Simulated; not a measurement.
# Graphene with a substitutional Mn in every 18 sites: bands and core levels, part 4 of 6

Aim: core-level components, unfolded bands and work function of graphene with a substitutional Mn in every 18 sites.

DFT, LDA, plane-wave PAW, default files, scalar-relativistic.

So far, work function, upper face (eV): step 2 (the plain sheet) 4.56; step 3 (relaxing the atoms) 3.65.

In doubt: the core-hole state may not be the lowest (step 5), which bears on core levels.

### Step 4. Bands, DOS and potential (continued)

From the Fermi level. The planar mean, electrostatic potential by z:

z (Å), planar mean, electrostatic potential (eV) and a bar from the least value:
```
      0.0        4.0 #############################
      0.5        4.3 ##############################
      1.0        4.6 ##############################
      1.5        4.6 ##############################
      2.0        4.6 ##############################
      2.5        4.6 ##############################
      3.0        4.6 ##############################
      3.5        4.6 ##############################
      4.0        4.6 ##############################
      4.5        4.6 ##############################
      5.0        4.5 ##############################
      5.5        4.2 ##############################
      6.0        2.2 ############################
      6.5       -9.2 #################
      7.0      -26.2 
      7.5      -10.5 ###############
      8.0       -0.8 #########################
      8.5        1.4 ###########################
      9.0        3.0 ############################
      9.5        3.4 #############################
     10.0        3.6 #############################
     10.5        3.6 #############################
     11.0        3.6 #############################
     11.5        3.7 #############################
     12.0        3.7 #############################
     12.5        3.7 #############################
     13.0        3.7 #############################
     13.5        3.7 #############################
     14.0        3.7 #############################
```

The intensity has structure finer than the step of the table below, so its rows give means over 1 eV, whole bins alone (the curve runs from -21.2 to 1.43 eV). Peaks (eV: height): Mn L-alpha -2.4: 99.8; C K -6.2: 99.9, -4.7: 92.4; C K, E along x -6.3: 100, -4.7: 78.7; C K, E along y -6.3: 100, -4.7: 78.7; C K, E along z -2.8: 150, -1.4: 105, -0.3: 54.2.

Shapes are the site's partial DOS without matrix elements, which overweights lines from ligand s bands. Intensity against emission energy less the core level's binding energy, zero at the Fermi level; means over each step; values in % of the unpolarised maximum:

```tsv
emission energy less the core level's binding energy (eV)	Mn L-alpha	C K	C K, E along x	C K, E along y	C K, E along z
-20	0.231	2.76	4.00	4.00	0.275
-19	0.343	5.75	8.46	8.46	0.339
-18	0.495	9.88	14.6	14.6	0.408
-17	0.685	13.6	20.2	20.2	0.486
-16	0.851	16.3	24.1	24.1	0.578
-15	1.07	18.9	28.0	28.0	0.724
-14	1.28	20.1	29.7	29.8	0.912
-13	1.47	24.4	36.0	36.0	1.19
-12	1.87	29.2	42.9	42.9	1.62
-11	2.28	31.8	46.5	46.5	2.39
-10	2.85	35.3	51.1	51.1	3.85
-9	4.44	47.2	66.6	66.6	8.34
-8	6.30	62.9	76.7	76.7	35.3
-7	8.48	86.7	87.6	87.6	84.9
-6	14.9	93.2	88.6	88.5	103
-5	32.6	83.9	69.7	69.7	112
-4	54.5	72.3	51.7	51.7	114
-3	85.2	69.5	36.8	36.7	135
-2	88.8	39.5	12.8	12.8	92.8
-1	52.0	25.2	4.82	4.82	66.0
0	22.4	12.1	3.43	3.43	28.7
```

Table of broadened DOS, unweighted empty DOS by E, zero at the Fermi level; read off at these points:

```tsv
E (eV)	broadened DOS, unweighted empty DOS (states/eV/cell)
-0.93	3.4e-5
-0.72	0.00160
-0.42	0.110
-0.23	0.691
-0.03	2.07
0.17	3.08
0.28	2.97
0.47	2.03
0.68	1.94
0.97	3.53
1.18	4.19
1.38	4.97
1.68	6.40
1.88	6.45
2.08	6.27
2.38	6.54
2.48	6.55
2.58	6.35
2.77	5.14
3.08	2.82
3.27	2.70
3.48	3.38
3.77	4.48
3.98	5.10
```

Recipe: projected DOS times atomic cross section and asymmetry factor (linear light, 10° from the polarisation), occupied states only, Fermi edge at 20 K, a Lorentzian width of 0.05 eV growing by 0.08 eV per eV of binding energy, and a resolution of 0.15 eV. Each atom is damped by exp[−depth/(λ cos θ)], θ = 30° from the normal, λ from the universal curve. Curves are cut 10 eV under the photon energy, above any shell that the free atom's threshold puts out of reach, or at the lower edge of the window: 11.2 eV at 21.2 eV, 21.2 eV at 60 eV, 21.2 eV at 1486.7 eV, 21.2 eV at 2984.3 eV and 21.2 eV at 8047.8 eV. A star in tables and legends marks shells that hold the states left over by the projection (0.6 % of the filled ones), a stand-in for orbitals that the files don't project on. Matrix elements of the solid and inelastic losses aren't modelled, nor non-dipole terms, which matter above 3 keV.

How the area divides among the shells (%):

```tsv
shell	21.2 eV	60 eV	1486.7 eV	2984.3 eV	8047.8 eV
Mn 4s	0.0	0.1	2.2	4.4	9.4
Mn 3d	2.2	18.5	16.9	8.3	2.3
C 2s	2.1	23.5	76.6	85.1	87.2
C 2p	95.6	57.9	3.7	1.7	0.6
```

Cross sections used, in Mb an electron:

```tsv
shell	21.2 eV	60 eV	1486.7 eV	2984.3 eV	8047.8 eV
Mn 4s	0.060	0.045	3.0e-4	7.0e-5	7.0e-6
Mn 3d	1.2	1.3	2.8e-4	1.9e-5	2.9e-7
C 2s	0.58	0.38	3.1e-4	4.2e-5	2.0e-6
C 2p	2.7	0.33	9.8e-6	6.3e-7	1.2e-8
```

The largest force component on a free atom is 0.003 eV/Å, so the atoms are at rest for these settings too. At the Fermi level the DOS is 3.59 states/eV a cell, and on the broadened curves Mn 3d holds 56 % of the total there.

### Step 5. Core levels by total-energy differences

XPS shifts tell sites apart. Each chosen atom gets a core hole in a self-consistent pass of its own.

input.yaml

```yaml
crystal:
  lattice:
    - [7.401, 0.0, 0.0]
    - [-3.7005, 6.4094540134, 0.0]
    - [0.0, 0.0, 14.6303606552]
  atoms:
    - { symbol: Mn_h, position: [0.5560446987, 0.1115276227, 0.5522545067], spin: 4.0 }
    - { symbol: C, position: [0.4381187089, 0.8757083853, 0.4868710858], spin: 0.3 }
    - { symbol: C, position: [0.1116765554, 0.2228207532, 0.4743082208] }
    - { symbol: C, position: [0.7917705588, 0.2293518837, 0.4868161358], spin: 0.3 }
    - { symbol: C, position: [0.5563852253, 0.7762160107, 0.4779446285], spin: 0.3 }
    - { symbol: C_h, position: [0.438109287, 0.2293472008, 0.4868331288], spin: 0.3 }
    - { symbol: C, position: [0.110389201, 0.8886589556, 0.4770537472] }
    - { symbol: C, position: [0.7787997225, 0.5570716135, 0.4770469003] }
    - { symbol: C, position: [0.2203589926, 0.7762169453, 0.4779455196], spin: 0.3 }
    - { symbol: C, position: [0.7787967784, 0.888657979, 0.4770517461] }
    - { symbol: C_h, position: [0.8912553239, 0.4471156033, 0.4779194341], spin: 0.3 }
    - { symbol: C, position: [0.8893295376, 0.7781307797, 0.4752539205] }
    - { symbol: C, position: [0.222663994, 0.4447986324, 0.4741250818] }
    - { symbol: C, position: [0.5563882831, 0.4471127545, 0.4779280791], spin: 0.3 }
    - { symbol: C, position: [0.4446380965, 0.5557916364, 0.4743176065] }
    - { symbol: C_h, position: [0.1116848632, 0.5557946579, 0.4743138747] }
    - { symbol: C, position: [0.2203508875, 0.1110694065, 0.4779292043], spin: 0.3 }
    - { symbol: C, position: [0.8912492086, 0.1110689646, 0.4779208404], spin: 0.3 }
magnetization:
  spin_polarized: true
kpoints:
  mp_grid: { grid: [6, 6, 1] }
scf:
  occupations: { method: fermi_dirac, width: 0.03 }
  n_extra_bands: 14
hamiltonian:
  xc: lda
  pseudopotentials: { kind: paw }
output:
  forces: true
  write_potential: true
  volumetric_format: []
  core_levels: { shells: { C_h: "1s", Mn_h: "2p" }, counted_from: fermi_level }
efield:
  axis: 3
  dipole_correction: true
```

Launch:

```console
$ dft run input.yaml --threads 8 --pin off --max-ram 12288MiB --backend cpu --events-out ev --progress --plain --runs-dir out
```

Numbers of over 12 decimals in the logs are rounded to 6 here.

The program printed:

```text
[...]
Crystal: 18 atoms, lattice volume = 694.011 Å³
Basis set: ecut = 420 eV, 13645 PW (Γ)
Bands: 56, of which v1, the nominal top of the filled ones, is band 42 counted from 1 (41 counted from 0)
Symmetry: 1 space group operations
k-points: 20 of 36 (time reversal used)
[...]
Starting moments: Σ|m| = 6.7 μB on 10 of 18 sites
[...]
SCF iter   1: F=—  HF=-7978.238640 eV  |F-HF|=—  |Δ(HF+E_count)|=         —  Δρ=4.05e-2 (↑4.05e-2 ↓3.90e-2)  dr2=3.94e1  dr2_m=2.22e0  M=2.945 μB ∫|m|=3.421 μB  β_m=0.30  ethr=3.10e-3  p=0.000 e·Å  D=1.83e-8 V/Å  ΔV_dip=-0.00 eV  dr2_dipole=4.83e-1  V_vac-E_F(+/−)=8.24/8.24 eV  ⟨swp⟩=16.6  Hψ=14849  notcnv=0  defer=4
[...]
SCF iter   9: F=—  HF=-7965.580917 eV  |F-HF|=—  |Δ(HF+E_count)|=   5.39e-3  Δρ=9.71e-4 (↑9.50e-4 ↓9.71e-4)  dr2=2.60e-4  dr2_m=5.83e-3  M=2.812 μB ∫|m|=3.277 μB  β_m=1.20  ethr=1.11e-6  p=0.254 e·Å  D=6.62e-2 V/Å  ΔV_dip=-0.97 eV  dr2_dipole=2.36e-5  V_vac-E_F(+/−)=3.62/4.58 eV  ⟨swp⟩=2.2  Hψ=3990  notcnv=0  defer=270
[...]
spin-set hold released at iteration 9 (site moments contracting): the magnetisation degrees of freedom join the quasi-Newton model from the next iteration; the mixer history was flushed
SCF iter  10: F=—  HF=-7965.585832 eV  |F-HF|=—  |Δ(HF+E_count)|=   4.91e-3  Δρ=5.63e-4 (↑1.99e-4 ↓5.63e-4)  dr2=2.36e-3  dr2_m=7.22e-4  M=2.849 μB ∫|m|=3.329 μB  β_m=0.31  ethr=3.14e-7  p=0.253 e·Å  D=6.59e-2 V/Å  ΔV_dip=-0.96 eV  dr2_dipole=9.28e-6  V_vac-E_F(+/−)=3.61/4.58 eV  ⟨swp⟩=3.7  Hψ=5112  notcnv=0  defer=270
[...]
SCF iter  24: F=-7965.587099 eV  HF=-7965.587099 eV  |F-HF|=7.00e-11  |Δ(HF+E_count)|=  4.46e-11  Δρ=5.01e-9 (↑5.01e-9 ↓3.23e-9)  dr2=3.26e-13  dr2_m=3.13e-14  M=2.847 μB ∫|m|=3.321 μB  ethr=1.00e-12  p=0.244 e·Å  D=6.36e-2 V/Å  ΔV_dip=-0.93 eV  dr2_dipole=3.18e-15  V_vac-E_F(+/−)=3.65/4.58 eV  ⟨swp⟩=3.5  Hψ=7836  notcnv=0
SCF 1 converged in 24 iterations: F = -7965.587099 eV  dr2 = 3.26e-13
[...]
── core hole 1/4: 2p of Mn_h 0 ──
── 2p of Mn_h 0: 639.185 eV over the cell without the hole, in 18 iterations ──
── core hole 2/4: 1s of C_h 5 ──
── 1s of C_h 5: 279.458 eV over the cell without the hole, in 21 iterations ──
── core hole 3/4: 1s of C_h 10 ──
── 1s of C_h 10: 280.316 eV over the cell without the hole, in 18 iterations ──
── core hole 4/4: 1s of C_h 15 ──
── 1s of C_h 15: 280.410 eV over the cell without the hole, in 20 iterations ──
SCF converged after 24 iterations
Magnetization: 2.8469 μB (42.9234 up, 40.0766 down)
Absolute magnetization: 3.3211 μB (∫|ρ↑−ρ↓|, with the PAW one-centre terms)
[...]
Per-site moments (μB) at R_I (Å): [(1.928321, 0.737825), (-0.037643, 0.578957), (-0.00693865, 0.583212), (-0.037639, 0.578949), (0.021077, 0.578957), (-0.037640, 0.578945), (0.00727919, 0.584561), (0.00727653, 0.584558), (0.021076, 0.578959), (0.00727855, 0.584561), (0.021074, 0.578955), (0.00757866, 0.584558), (0.019683, 0.586878), (0.021076, 0.578964), (-0.00693739, 0.583210), (-0.0069376, 0.583205), (0.021072, 0.578945), (0.021072, 0.578949)]
Free energy (F): -7965.587099 eV
[...]
Internal energy: -7965.578357 eV  (E = F + TS)
E sigma→0 (E₀):  -7965.582728 eV
Entropy (-TS):   -0.008743 eV (-0.486 meV/atom)
Fermi energy:    -1.313891 eV
Dipole field:    D = 0.063553 V/Å  (p = 0.243749 e·Å, saw-weighted, corrected)
Work function:   Φ+ = 3.6539 eV   Φ− = 4.5837 eV
[...]
--- Forces (eV/Å), atoms counted from 1 ---
  atom   1  Mn_h    -0.00023036    -0.00059472    -0.00042305
  atom   2  C       -0.00024920    -0.00061940    -0.00224840
  atom   3  C       -0.00022986    -0.00046919    -0.00101777
  atom   4  C        0.00005154     0.00019499    -0.00107950
  atom   5  C       -0.00094242     0.00126808     0.00052351
  atom   6  C_h      0.00040916     0.00102942    -0.00132695
  atom   7  C       -0.00169453    -0.00087608     0.00171244
  atom   8  C        0.00007285     0.00227964     0.00139805
  atom   9  C        0.00123992     0.00164236     0.00037796
  atom  10  C        0.00196003    -0.00063771     0.00151486
  atom  11  C_h      0.00016415    -0.00234116     0.00058973
  atom  12  C       -0.00008816    -0.00003140    -0.00301710
  atom  13  C        0.00001749     0.00003861     0.00227694
  atom  14  C       -0.00022172    -0.00264217     0.00045111
  atom  15  C        0.00107506    -0.00026746    -0.00085319
  atom  16  C_h     -0.00108951    -0.00065627    -0.00083750
  atom  17  C        0.00138019     0.00117003     0.00038381
  atom  18  C       -0.00162718     0.00151975     0.00055255
  max |Σ_I F_I| component: 1.02e-3 eV/Å
--- Band table (eV; the first three rows and the last of 40) ---
  k-point 0 ↑: bands = [... 38 lower, -3.5051, -3.5050, -2.5743, -1.5744, -1.0396, -1.0394, -0.4279, 0.6393, ... 10 higher]
  k-point 1 ↑: bands = [... 38 lower, -3.5353, -3.5293, -2.6504, -2.1269, -1.3404, -0.4677, -0.0915, 0.4707, ... 10 higher]
  k-point 2 ↑: bands = [... 38 lower, -3.7326, -3.5512, -2.8703, -2.6796, -1.5830, 0.0584, 0.2131, 0.3618, ... 10 higher]
  k-point 19 ↓: bands = [... 38 lower, -3.7116, -2.8869, -1.1893, -1.0085, -0.3546, 0.1931, 0.9556, 1.0201, ... 10 higher]
--- Core levels from the Fermi level (as output.core_levels.counted_from types it; a hole's nearest image at 7.4 Å) ---
  atom         alike  shell      binding/eV   shift/eV difference/eV images/eV   SCF
  Mn_h 0           1     2p         639.185     +0.000       639.185         –    18
  C_h 5            1     1s         279.458     +0.000       279.458         –    21
  C_h 10           1     1s         280.316     +0.859       280.316         –    18
  C_h 15           1     1s         280.410     +0.952       280.410         –    20
  the dataset of Mn_h with a 2p hole: scattering error 0.003 eV; free atom: scalar-relativistic, large and small components
  the two lines of Mn_h's 2p: 2p1/2 +6.786 eV and 2p3/2 -3.393 eV off its levels, 1 : 2 in strength
  the dataset of C_h with a 1s hole: scattering error 0.003 eV (0.001 eV in the local channel); free atom: scalar-relativistic, large and small components
  Mn_h 0 2p: stability_check_not_made
  C_h 5 1s: seeded_moment_not_kept, stability_check_not_made
  C_h 10 1s: stability_check_not_made
  C_h 15 1s: stability_check_not_made
```

Wall time 8.2 min (8 threads of Arm Neoverse N1, shared host); peak memory 2.5 GiB.

Each level is the free energy with the hole less that without it. The electron goes to the Fermi level, so the difference is a binding energy from E_F. The hole's nearest image is 7.4 Å away.

```tsv
atom	region	shell	level (eV)	shift (eV)	potential at nucleus, shift (V)	j lines (eV)	doubts
Mn1	centre	2p	639.18	-	+0.00	645.97 / 635.79	stability check not made
C6	centre	1s	279.46	-0.95	-0.46	-	seeded moment not kept, stability check not made
C11	next shell	1s	280.32	-0.09	+0.07	-	stability check not made
C16	far	1s	280.41	+0.00	+0.00	-	stability check not made
```

Levels of p, d and f shells are means over their two j lines, weighted by degeneracy; the splitting comes from the atom's own solve. Shifts count from the last listed atom of each element. A higher potential at the nucleus binds core electrons more tightly, so that column is a rough initial-state shift.

The C 1s lines of the listed atoms alone (other atoms of the cell aren't counted), as Gaussians 0.5 eV wide, no depth weighting. Table of intensity by C 1s level; read off at these points:

```tsv
C 1s level (eV)	intensity (%)
278.40	2.1e-4
278.60	0.0147
278.80	0.422
279.00	5.01
279.20	24.5
279.40	49.4
279.46	51.3
279.60	41.2
279.80	17.5
280.00	26.8
280.20	75.6
280.36	100.0
280.40	98.6
280.60	55.4
280.80	13.4
281.00	1.37
281.20	0.0599
281.40	0.00110
```

The cell carries a net spin moment of 2.85 μB and an absolute one of 3.32 μB.

(Part 4 of 6 ends here.)

[Logs are printed without paths, hosts, clocks, repeated set-up lines and the standing remarks that a program may print on its own settings, such as how far it seeks lower states.]

[Hosts, paths, dates, database ids (printed as entryN), source tags and the programs' standing remarks are cut or masked in the printed files.]

[Maps of the electrostatic potential energy from the program leave out the sawtooth potential of an applied field or a dipole correction, so their vacuum need not be flat; work functions include it.]
